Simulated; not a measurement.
# Random rutile alloy of IrO2 and SiO2 (96 atoms) in motion, part 2 of 2

How do the atoms of random rutile alloy of IrO2 and SiO2 (96 atoms) move, and what local order do they keep?

Kohn-Sham DFT, PBE, PAW (set soft_2), plane waves.

The cell: 16 Si, 64 O and 16 Ir. The host structure and its lattice constant were typed by rule, without a check against the phase diagram. The main run has no spin polarisation. Spin–orbit coupling is left out.

So far. Step 2 (Dynamics started at 600 K): Over the second half of 58 fs the temperature averages 1373 K, falling from about 1501 to 1214 K (means over the first and last quarter of that half). From first frame to last O has the largest mean square displacement, 0.069 Å² at the end; the farthest move is 0.58 Å. The mean temperature of 1373 K lies well off the 600 K of the input, so the thermostat hasn't yet brought the run to equilibrium.

## Step 3: Local order late in the run

The g(r) is a mean over the second half; what follows it is taken at the last frame.

Density 8.62 g/cm³, 9.127 Å³ an atom.

Mean of 16 frames. Pair distribution functions g(r), in bins of 0.2 Å:

| r (Å) | total | O-O | O-Ir | O-Si | Ir-Ir | Ir-Si | Si-Si |
| --- | --- | --- | --- | --- | --- | --- | --- |
| 1.50 | 0.03 | 0.00 | 0.00 | 0.15 | 0.00 | 0.00 | 0.00 |
| 1.70 | 1.20 | 0.00 | 0.10 | 5.29 | 0.00 | 0.00 | 0.00 |
| 1.90 | 2.29 | 0.00 | 6.38 | 3.90 | 0.00 | 0.00 | 0.00 |
| 2.10 | 0.64 | 0.11 | 2.05 | 0.60 | 0.00 | 0.00 | 0.00 |
| 2.30 | 0.44 | 0.92 | 0.03 | 0.08 | 0.00 | 0.00 | 0.00 |
| 2.50 | 1.10 | 2.48 | 0.00 | 0.00 | 0.00 | 0.00 | 0.00 |
| 2.70 | 1.45 | 3.04 | 0.00 | 0.00 | 0.00 | 0.55 | 2.32 |
| 2.90 | 0.86 | 1.60 | 0.07 | 0.08 | 1.15 | 1.18 | 0.59 |
| 3.10 | 0.80 | 0.89 | 0.44 | 0.78 | 1.11 | 1.21 | 1.22 |
| 3.30 | 1.33 | 0.42 | 1.56 | 1.75 | 3.44 | 3.02 | 4.86 |
| 3.50 | 1.04 | 0.38 | 1.23 | 1.20 | 4.24 | 2.81 | 2.08 |
| 3.70 | 0.73 | 0.40 | 1.18 | 1.05 | 0.33 | 0.79 | 0.19 |
| 3.90 | 0.89 | 0.48 | 1.66 | 1.37 | 0.00 | 0.07 | 0.04 |
| 4.10 | 0.82 | 0.66 | 0.84 | 1.36 | 0.11 | 0.28 | 0.67 |
| 4.30 | 1.36 | 1.17 | 1.51 | 1.65 | 1.55 | 1.43 | 0.54 |
| 4.50 | 1.29 | 1.54 | 1.41 | 0.99 | 0.37 | 0.77 | 0.51 |
| 4.70 | 0.94 | 1.59 | 0.51 | 0.46 | 0.00 | 0.08 | 0.42 |
| 4.90 | 0.75 | 1.21 | 0.34 | 0.49 | 0.08 | 0.10 | 0.95 |
| 5.10 | 1.06 | 1.15 | 0.72 | 0.88 | 1.66 | 1.66 | 2.04 |
| 5.30 | 1.36 | 1.13 | 1.29 | 1.12 | 3.56 | 2.80 | 2.48 |
| 5.50 | 1.07 | 0.94 | 1.25 | 1.18 | 0.94 | 1.23 | 0.84 |
| 5.70 | 0.71 | 0.50 | 0.97 | 0.97 | 0.28 | 0.75 | 0.38 |
| 5.90 | 0.57 | 0.47 | 0.76 | 0.69 | 0.33 | 0.47 | 0.38 |
| 6.10 | 0.70 | 0.86 | 0.41 | 0.65 | 0.97 | 0.60 | 0.55 |
| 6.30 | 0.93 | 0.94 | 1.05 | 1.08 | 0.38 | 0.27 | 0.63 |
| 6.50 | 1.27 | 1.04 | 1.88 | 1.70 | 0.00 | 0.22 | 0.26 |
| 6.70 | 1.39 | 1.56 | 1.27 | 1.32 | 0.56 | 1.26 | 1.30 |
| 6.90 | 1.40 | 1.48 | 1.14 | 1.02 | 2.75 | 2.49 | 1.77 |

Bonds by pair of elements; cutoffs follow the first minimum of g(r), held within bounds set by covalent radii, and pairs that aren't listed don't count as bonded:

| pair A-B | cutoff (Å) | bonds | mean length (Å) | spread (Å) | shortest (Å) | B about A | A about B |
| --- | --- | --- | --- | --- | --- | --- | --- |
| O-Ir | 2.52 | 96 | 1.97 | 0.083 | 1.76 | 1.5 | 6 |
| O-Si | 2.16 | 95 | 1.80 | 0.112 | 1.59 | 1.48 | 5.94 |

How many atoms have how many bonded neighbours:

| element | mean | 2 | 3 | 5 | 6 |
| --- | --- | --- | --- | --- | --- |
| Ir | 6 | 0 | 0 | 0 | 16 |
| O | 2.98 | 1 | 63 | 0 | 0 |
| Si | 5.94 | 0 | 0 | 1 | 15 |

Bond angles, per cent of each kind in bins of 5°:

| angle (°) | O-Ir-O | O-Si-O | Ir-O-Si | Si-O-Si | Ir-O-Ir |
| --- | --- | --- | --- | --- | --- |
| 60–65 | 0.4 | 0.0 | 0.0 | 0.0 | 0.0 |
| 65–70 | 1.2 | 0.4 | 0.0 | 0.0 | 0.0 |
| 70–75 | 2.9 | 2.5 | 0.0 | 0.0 | 0.0 |
| 75–80 | 7.9 | 6.4 | 0.0 | 0.0 | 0.0 |
| 80–85 | 9.6 | 11.9 | 0.0 | 0.0 | 0.0 |
| 85–90 | 19.6 | 17.0 | 0.0 | 2.0 | 2.0 |
| 90–95 | 14.2 | 20.0 | 4.4 | 2.0 | 2.0 |
| 95–100 | 12.1 | 13.2 | 11.1 | 10.0 | 10.0 |
| 100–105 | 7.1 | 6.0 | 12.2 | 10.0 | 6.0 |
| 105–110 | 3.3 | 2.1 | 7.8 | 6.0 | 12.0 |
| 110–115 | 1.7 | 0.0 | 0.0 | 2.0 | 0.0 |
| 115–120 | 0.0 | 0.4 | 6.7 | 2.0 | 12.0 |
| 120–125 | 0.0 | 0.0 | 12.2 | 4.0 | 22.0 |
| 125–130 | 0.0 | 0.0 | 22.2 | 16.0 | 18.0 |
| 130–135 | 0.0 | 0.0 | 12.2 | 22.0 | 14.0 |
| 135–140 | 0.0 | 0.0 | 7.8 | 12.0 | 0.0 |
| 140–145 | 0.0 | 0.0 | 3.3 | 6.0 | 2.0 |
| 145–150 | 0.0 | 0.0 | 0.0 | 6.0 | 0.0 |
| 150–155 | 0.0 | 0.0 | 0.0 | 0.0 | 0.0 |
| 155–160 | 0.0 | 0.4 | 0.0 | 0.0 | 0.0 |
| 160–165 | 0.4 | 1.3 | 0.0 | 0.0 | 0.0 |
| 165–170 | 3.8 | 4.3 | 0.0 | 0.0 | 0.0 |
| 170–175 | 8.3 | 8.9 | 0.0 | 0.0 | 0.0 |
| 175–180 | 7.5 | 5.1 | 0.0 | 0.0 | 0.0 |

Bond angles (no mean is given where the spread exceeds 20°):

| angle | count | mean (°) | spread (°) |
| --- | --- | --- | --- |
| O-Ir-O | 240 | - | - |
| O-Si-O | 235 | - | - |
| Ir-O-Si | 90 | 119 | 14.6 |
| Si-O-Si | 50 | 123 | 16.3 |
| Ir-O-Ir | 50 | 118 | 12.9 |

Oxygen atoms by the number of network formers (Si, P, Ge, B, Al, As, Ga) bound to them:

| network formers bound to O | O atoms | per cent |
| --- | --- | --- |
| 0 | 9 | 14.1 |
| 1 | 25 | 39.1 |
| 2 | 20 | 31.2 |
| 3 | 10 | 15.6 |

Network units: each former by its oxygen neighbours and how many of them bridge to another former:

| former | O neighbours | bridging O | atoms |
| --- | --- | --- | --- |
| Si | 5 | 3 | 1 |
| Si | 6 | 2 | 1 |
| Si | 6 | 3 | 2 |
| Si | 6 | 4 | 3 |
| Si | 6 | 5 | 7 |
| Si | 6 | 6 | 2 |

Bond length by coordination (bonds to H left out):

| element | coordination | atoms | mean bond length (Å) |
| --- | --- | --- | --- |
| O | 2 | 1 | 1.88 |
| O | 3 | 63 | 1.89 |
| Si | 5 | 1 | 1.75 |
| Si | 6 | 15 | 1.81 |

Rings of the network by King's shortest-path rule, up to 12 atoms, one path for each pair of neighbours; H, halogens, alkali and alkaline-earth atoms are left out, and the last column divides by all other atoms, bonded or not:

| ring size (atoms) | rings | per network atom |
| --- | --- | --- |
| 4 | 32 | 0.333 |
| 6 | 124 | 1.29 |
| 8 | 94 | 0.979 |
| 10 | 2 | 0.021 |

First main peaks of g(r), for some of the pairs, lie near 2.63 Å (O-O), 1.93 Å (O-Ir), 1.78 Å (O-Si) and 3.37 Å (Ir-Si). With the cutoffs above, all Ir atoms have 6, 98 % of O atoms have 3 and 94 % of Si atoms have 6 bonded neighbours. Counting bonds to Si alone, not to Ir, 31 % of the oxygens join two of these atoms and 39 % one; 16 % join three; 14 % join none. The commonest Si unit has 6 oxygens, 5 of them shared with other formers (7 of 16 atoms). Rings of 6 atoms are the most common (49 % of those counted); sizes run from 4 to 10.

## Step 4: Single point at the last frame

The last frame is solved once more, with the analyses that the dynamics left out.

input.yaml reads:

```yaml
crystal:
  lattice:
    - [8.677, 0.0, 0.0]
    - [0.0, 8.677, 0.0]
    - [0.0, 0.0, 11.638]
  atoms:
    - { symbol: Si, position: [0.99794, 0.98351, 0.00097] }
    - { symbol: Si, position: [0.26252, 0.24237, 0.1138] }
    - { symbol: O, position: [0.15193, 0.14426, 0.00227] }
    - { symbol: O, position: [0.35141, 0.32639, 0.01021] }
    [... 86 atom lines left out ...]
    - { symbol: Si, position: [0.5186, 0.53778, 0.75628] }
    - { symbol: Ir, position: [0.76626, 0.74889, 0.87838] }
    - { symbol: O, position: [0.66577, 0.66769, 0.74267] }
    - { symbol: O, position: [0.86306, 0.8443, 0.7361] }
    - { symbol: O, position: [0.59085, 0.91043, 0.88013] }
    - { symbol: O, position: [0.9223, 0.59863, 0.89722] }
kpoints:
  mp_grid: { grid: [2, 2, 1] }
hamiltonian:
  xc: pbe
scf:
  occupations: { method: gaussian, width: 0.025 }
output:
  forces: true
  stress: true
  populations: true
  dos:
    method: { smearing: { sigma: 0.08 } }
    de: 0.1
    projected: { site_lists: { Ir: [Ir], O: [O], Si: [Si] } }
  eigenvalues: true
  write_density: true
  write_potential: true
  volumetric_format: npy
```

Run with:

```console
$ dft run input.yaml --threads 8 --pin off --max-ram 15872MiB --backend cpu --events-out ev --progress --plain --runs-dir out
```

Numbers of over 12 decimals in the logs are rounded to 6 here.

The log of the run:

```text
[...]
Crystal: 96 atoms, lattice volume = 876.229 Å³
Basis set: ecut = 420 eV, 17215 PW (Γ), exchange–correlation on 120×120×160 points (8 copies of the dense FFT grid, shifted against one another)
Bands: 456, of which v1, the nominal top of the filled ones, is band 360 counted from 1 (359 counted from 0)
Symmetry: 1 space group operations
[...]
k-points: 4
[...]
SCF iter   1: F=—  HF=-237431.919111 eV  |F-HF|=—  |Δ(HF+E_count)|=         —  Δρ=1.40e-2  dr2=2.29e0  ethr=1.77e-3  ⟨swp⟩=6.0  Hψ=7311  notcnv=0  defer=101
[...]
SCF iter  13: F=-237431.660564 eV  HF=-237431.660564 eV  |F-HF|=2.53e-8  |Δ(HF+E_count)|=   1.07e-8  Δρ=1.50e-6  dr2=3.47e-8  ethr=1.39e-11  ⟨swp⟩=15.8  Hψ=13401  notcnv=0
SCF 1 converged in 13 iterations: F = -237431.660564 eV  dr2 = 3.47e-8
[...]
SCF converged after 13 iterations
Free energy (F): -237431.660564 eV
[...]
Internal energy: -237431.645733 eV  (E = F + TS)
E sigma→0 (E₀):  -237431.653149 eV
Entropy (-TS):   -0.014831 eV (-0.154 meV/atom)
Fermi energy:    13.466718 eV
[...]
--- Forces (eV/Å), atoms counted from 1 ---
  atom   1  Si     1.65132598     0.49447551    -1.62225563
  atom   2  Si    -2.85872333    -0.32617725     2.75740273
  atom   3  O     -1.41489553    -1.20122458     2.47829798
  atom   4  O      1.93351612     3.12002928    -1.45031567
  atom   5  O     -0.69496488    -0.03303737    -1.27581847
  atom   6  O      3.02094824    -2.47742840    -0.00694930
  atom   7  Ir     1.46079103     0.38001717     2.68469893
  atom   8  Ir     2.69805300    -0.72778165     2.89383168
  atom   9  O      0.82453276     0.39334105    -3.20793118
  atom  10  O     -1.39840280    -1.65095792     0.17043588
  atom  11  O      0.15416717    -1.79116573     1.47478856
  atom  12  O     -0.89432393    -0.02606098    -2.66358597
  atom  13  Ir     0.50313650     0.46115586    -3.68105765
  atom  14  Ir     3.30826940    -5.59688677    -0.85845187
[...]
atom  95  O      2.94527011    -2.33477015    -1.45938694
  atom  96  O     -1.76892847     1.80548478    -0.20258685
  max |Σ_I F_I| component: 6.54e-5 eV/Å
--- Stress (GPa, compression-positive) ---
       16.818044       0.225743       1.064383
        0.225742      17.875280      -0.042624
        1.064383      -0.042624      18.185652
  P = ⅓ Tr σ = 17.6263 GPa (176.263 kbar)
--- Band table (eV) ---
[...]
--- Löwdin populations: 96 sites ---
  site symbol       q [e]
     0     Si      2.4049
     1     Si      2.4224
     2      O      6.6766
[...]
95      O      6.5888
  spilling = 0.007245 (of n_electrons = 720.000000)
```

Run time: 23 s. Hardware: 8 threads of Intel Xeon 6975P-C (Granite Rapids), shared host; peak memory 6.6 GiB; 2.8 min of CPU time.

Read from the output:

```
free energy                             : -237431.6606 eV
free energy per atom                    : -2473.2465 eV/atom
SCF cycles                              : 13
pressure                                : 17.63 GPa
r.m.s. force component                  : 1.808 eV/Å
longest force                           : 8.091 eV/Å
Fermi energy                            : 13.47 eV
levels partly filled by over 2 per cent : 6
spilling of the projection              : 0.007245
```

Neighbours are counted within 2.52 Å (O-Ir), 2.16 Å (O-Si), the cutoffs taken from the dynamics.

Length of the force by element and coordination:

| element | coordination | atoms | mean length of the force (eV/Å) | spread | least | most |
| --- | --- | --- | --- | --- | --- | --- |
| Ir | all | 16 | 3.97 | 1.54 | 1.70 | 8.09 |
| O | all | 64 | 2.63 | 0.980 | 0.857 | 5.63 |
| O | 2 | 1 | 3.31 | 0 | 3.31 | 3.31 |
| O | 3 | 63 | 2.62 | 0.984 | 0.857 | 5.63 |
| Si | all | 16 | 2.79 | 1.16 | 0.526 | 4.37 |
| Si | 5 | 1 | 4.17 | 0 | 4.17 | 4.17 |
| Si | 6 | 15 | 2.70 | 1.14 | 0.526 | 4.37 |

Löwdin charges by element and coordination (they lack the spilled electrons, 0.054 e an atom on average):

| element | coordination | atoms | mean charge (e) | spread | least | most |
| --- | --- | --- | --- | --- | --- | --- |
| Ir | all | 16 | 1.42 | 0.0614 | 1.32 | 1.52 |
| O | all | 64 | -0.671 | 0.0489 | -0.736 | -0.573 |
| O | 2 | 1 | -0.613 | 0 | -0.613 | -0.613 |
| O | 3 | 63 | -0.672 | 0.0488 | -0.736 | -0.573 |
| Si | all | 16 | 1.59 | 0.0218 | 1.54 | 1.63 |
| Si | 5 | 1 | 1.59 | 0 | 1.59 | 1.59 |
| Si | 6 | 15 | 1.59 | 0.0225 | 1.54 | 1.63 |

Density of states as counts of states in windows of 1 eV (from the Fermi level), total and the larger projections:

| from (eV) | to (eV) | total | O p | Ir d |
| --- | --- | --- | --- | --- |
| -14 | -12 | 0.0 | 0.0 | 0.0 |
| -12 | -11 | 3.8 | 2.4 | 0.3 |
| -11 | -10 | 16.9 | 10.6 | 1.8 |
| -10 | -9 | 25.0 | 16.2 | 4.3 |
| -9 | -8 | 46.3 | 30.8 | 9.4 |
| -8 | -7 | 47.6 | 33.0 | 9.0 |
| -7 | -6 | 48.0 | 35.3 | 7.8 |
| -6 | -5 | 50.7 | 39.5 | 7.3 |
| -5 | -4 | 57.2 | 46.6 | 7.4 |
| -4 | -3 | 52.2 | 44.1 | 5.9 |
| -3 | -2 | 35.6 | 28.3 | 6.1 |
| -2 | -1 | 45.0 | 15.5 | 27.9 |
| -1 | 0 | 35.0 | 13.2 | 20.8 |
| 0 | 1 | 16.6 | 7.1 | 9.1 |
| 1 | 2 | 2.1 | 0.5 | 1.3 |
| 2 | 3 | 24.5 | 6.7 | 13.9 |
| 3 | 4 | 25.1 | 8.4 | 12.4 |
| 4 | 5 | 16.6 | 5.9 | 6.6 |

The curve was stored every 0.10 eV, coarse against its broadening of 0.08 eV, so these counts are rough.

Between -26 and -14 eV lie 128 more states.

The stored curve holds about 591 of the 720 electrons; the rest, give or take the few that broadening carries across the Fermi level, lie in deeper levels below its range.

The levels nearest the highest filled one (over half full), pooled over k-points and spins:

| level less the highest filled one (eV) | occupation |
| --- | --- |
| -0.0717 | 2 |
| -0.0705 | 2 |
| -0.044 | 1.99 |
| -0.0315 | 1.94 |
| -0.0096 | 1.48 |
| 0 | 1.08 |
| 0.0037 | 0.913 |
| 0.0191 | 0.326 |
| 0.022 | 0.253 |
| 0.0441 | 0.017 |
| 0.0639 | 0 |
| 0.067 | 0 |

Electrostatic potential energy in the ab plane at fractional z = 0.000, with atoms of Si and O and Ir within 0.2 Å of it. With pseudopotentials it is smooth inside the atoms' cores, unlike the true potential.

Values in eV, 13 rows by 16 columns, each cell a mean:
```
-39  -8  13  18  17  10   2 -23 -39 -17  10  16  17  13  -1 -33
  3  11  15  16   8 -27 -26   4   4   9  14  16  12 -20 -25  -1
 17  17  15  13  10  -9  -4  15  17  16  15  14  10 -14 -14  13
 17  12 -12  -8  12  14  17  17  17  12  -8  -3  11  14  16  17
 10   2 -31 -21  14  16  14  11   8  -2 -35 -23  13  15  14  12
-31  -7   7  14  18  16   3 -28 -37 -15   1  10  17  16   8 -19
-44 -18  11  17  18  15  -6 -44 -46 -27  10  17  18  15   4 -33
 -6   6  14  17  15   4   1 -13 -19   1  14  16  12 -14 -13  -1
 15  16  15  14   1 -33 -22  12  15  15  15  14   6 -23 -16  13
 18  17  13  11   7  -7   2  17  18  14   8  11  10  10  14  18
 17   1 -28 -11  12  14  16  17  15 -15 -31  -1  13  14  16  17
  6  -2 -25  -6  16  16  14   7   1  -8 -14   9  16  16  13   7
-36  -6  12  17  18  17   7 -25 -41 -18  10  16  17  15   3 -30
```
Columns run along a (8.7 Å; values clipped at the 3rd and 97th percentile), rows up along b (8.7 Å). Atoms in or near the plane, at fractional coordinates: Si at (0.00, 0.98), O at (0.15, 0.14), O at (0.35, 0.33), Si at (0.01, 0.51), O at (0.16, 0.66), O at (0.36, 0.86), Si at (0.51, 0.99), O at (0.63, 0.16), O at (0.86, 0.37), Ir at (0.50, 0.50), O at (0.66, 0.65), O at (0.87, 0.84).

Valence density in the ab plane at fractional z = 0.000, with atoms of Si and O and Ir within 0.2 Å of it. It is the smooth field of the valence electrons, not physical close to the nuclei.

Values in e/Å³, 13 rows by 16 columns, each cell a mean:
```
0.2 0.3 0.2 0.1 0.2 0.9 1.0 0.5 0.2 0.2 0.1 0.1 0.1 0.5 0.8 0.4
0.3 0.2 0.2 0.1 0.9 4.9 4.5 0.9 0.2 0.2 0.1 0.1 0.6 3.7 4.3 1.0
0.1 0.1 0.2 0.3 0.6 2.3 2.2 0.4 0.1 0.1 0.2 0.2 0.6 2.7 3.2 0.6
0.1 0.7 3.1 2.2 0.4 0.2 0.2 0.1 0.1 0.6 2.3 1.6 0.4 0.3 0.3 0.1
0.2 1.3 5.2 3.8 0.5 0.1 0.2 0.3 0.5 1.6 5.7 3.9 0.5 0.1 0.1 0.2
0.2 0.5 0.8 0.6 0.1 0.1 0.8 4.0 5.0 1.8 1.3 0.8 0.1 0.1 0.2 0.3
0.1 0.3 0.2 0.1 0.1 0.2 1.2 6.4 8.4 3.5 0.4 0.1 0.1 0.3 0.4 0.3
0.3 0.3 0.1 0.1 0.3 1.2 1.1 1.6 2.7 1.0 0.2 0.1 0.7 3.1 2.7 0.7
0.1 0.1 0.1 0.2 1.3 5.4 3.9 0.6 0.2 0.1 0.1 0.2 0.9 3.8 3.2 0.5
0.1 0.2 0.5 0.4 0.7 2.1 1.5 0.2 0.1 0.5 0.7 0.4 0.4 0.6 0.4 0.1
0.2 1.6 4.7 2.3 0.4 0.2 0.1 0.1 0.4 3.2 4.9 1.4 0.3 0.1 0.1 0.1
0.3 1.6 4.4 2.2 0.3 0.1 0.1 0.2 0.4 2.0 2.9 0.8 0.1 0.1 0.2 0.2
0.2 0.4 0.5 0.2 0.1 0.1 0.2 0.2 0.2 0.4 0.3 0.1 0.0 0.1 0.3 0.2
```
Columns run along a (8.7 Å), rows up along b (8.7 Å). Atoms in or near the plane, at fractional coordinates: Si at (0.00, 0.98), O at (0.15, 0.14), O at (0.35, 0.33), Si at (0.01, 0.51), O at (0.16, 0.66), O at (0.36, 0.86), Si at (0.51, 0.99), O at (0.63, 0.16), O at (0.86, 0.37), Ir at (0.50, 0.50), O at (0.66, 0.65), O at (0.87, 0.84).

Mean Löwdin charges: Ir +1.42, O -0.67, Si +1.59 e (they miss 0.72 % of the electrons, so they add up to more than the cell's charge). Within 0.4 eV of the Fermi level the largest share is Ir d (56 % of the projected weight).

Local excerpt of 14 atoms (numbers count through the whole input) about O22, which has 2 bonded neighbours where the commonest count for O is 3; x, y, z are measured from there.

| atom | x | y | z | distance (Å) | bonds | Löwdin charge (e) | Fx | Fy | Fz (eV/Å) |
| --- | --- | --- | --- | --- | --- | --- | --- | --- | --- |
| O22 | 0.00 | 0.00 | 0.00 | 0.00 | 2 | -0.61 | 2.33 | 2.09 | -1.10 |
| Ir20 | -0.81 | -0.91 | 1.38 | 1.84 | 6 | 1.47 | -0.10 | -2.94 | 0.71 |
| Ir14 | -0.84 | -0.82 | -1.51 | 1.91 | 6 | 1.52 | 3.31 | -5.60 | -0.86 |
| Si91 | 1.56 | 1.61 | -0.04 | 2.24 | 5 | 1.59 | 1.41 | -1.73 | 3.52 |
| O65 | 2.18 | 0.51 | -1.21 | 2.54 | 3 | -0.65 | 0.49 | -0.79 | -1.01 |
| O17 | -2.12 | 0.39 | -1.45 | 2.59 | 3 | -0.60 | -3.52 | 4.21 | -1.25 |
| O23 | -2.03 | 0.54 | 1.59 | 2.64 | 3 | -0.59 | 1.26 | -1.57 | 1.05 |
| O42 | 0.68 | 2.26 | -1.20 | 2.65 | 3 | -0.68 | -1.21 | -0.49 | -3.80 |
| O21 | -1.79 | -1.99 | -0.05 | 2.67 | 3 | -0.73 | 0.40 | 1.79 | 0.20 |
| O18 | 0.73 | -2.17 | -1.55 | 2.76 | 3 | -0.71 | -1.36 | -0.05 | 2.50 |
| O48 | 0.58 | 2.36 | 1.36 | 2.78 | 3 | -0.69 | 2.49 | -2.98 | -1.58 |
| O24 | 0.53 | -2.46 | 1.38 | 2.87 | 3 | -0.70 | -0.71 | 2.90 | -0.60 |
| O71 | 2.55 | 0.66 | 1.21 | 2.90 | 3 | -0.72 | -2.30 | -0.33 | -0.17 |
| O4 | 0.10 | -0.22 | 2.91 | 2.92 | 3 | -0.69 | 1.93 | 3.12 | -1.45 |

The column of bonds counts only the pairs O-Ir within 2.52 Å, O-Si within 2.16 Å; other neighbours, such as metal atoms beside each other in a compound, aren't counted, and periodic images can show an atom twice.

## Step 5: What came out

| Item | Value |
| --- | --- |
| mean temperature, second half | 1373 K |
| temperature swing, second half | 135.8 K |
| free energy per atom | -2473.2465 eV/atom |
| density | 8.62 g/cm³ |
| pressure | 17.63 GPa |
| r.m.s. force component | 1.808 eV/Å |
| wall time of the 2 DFT runs | 2.9 min |

In words: Over the second half of 58 fs the temperature averages 1373 K, falling from about 1501 to 1214 K (means over the first and last quarter of that half). The mean temperature of 1373 K lies well off the 600 K of the input, so the thermostat hasn't yet brought the run to equilibrium. The count of bonds goes from 191 in the first frame to 191 in the last, by one set of cutoffs: 1 pairs passed out of them and 1 came within. The run spans 0.06 ps, too short for its means to be equilibrium values. With the cutoffs above, all Ir atoms have 6, 98 % of O atoms have 3 and 94 % of Si atoms have 6 bonded neighbours. Counting bonds to Si alone, not to Ir, 31 % of the oxygens join two of these atoms and 39 % one; 16 % join three; 14 % join none.

6 levels are partly filled, by over 2 % (on the run's k-points): no clear gap opens at this level.

What to keep in mind: The dynamics ran on a 1×1×1 mesh and the single point on 2×2×1, so their forces and energies differ by that too. The pressure of 18 GPa is that of one thermal frame at a volume set beforehand, without the kinetic term.

[Logs are printed without paths, hosts, clocks, repeated set-up lines and the standing remarks that a program may print on its own settings, such as how far it seeks lower states.]

[Hosts, paths, dates, database ids (printed as entryN), source tags and the programs' standing remarks are cut or masked in the printed files.]
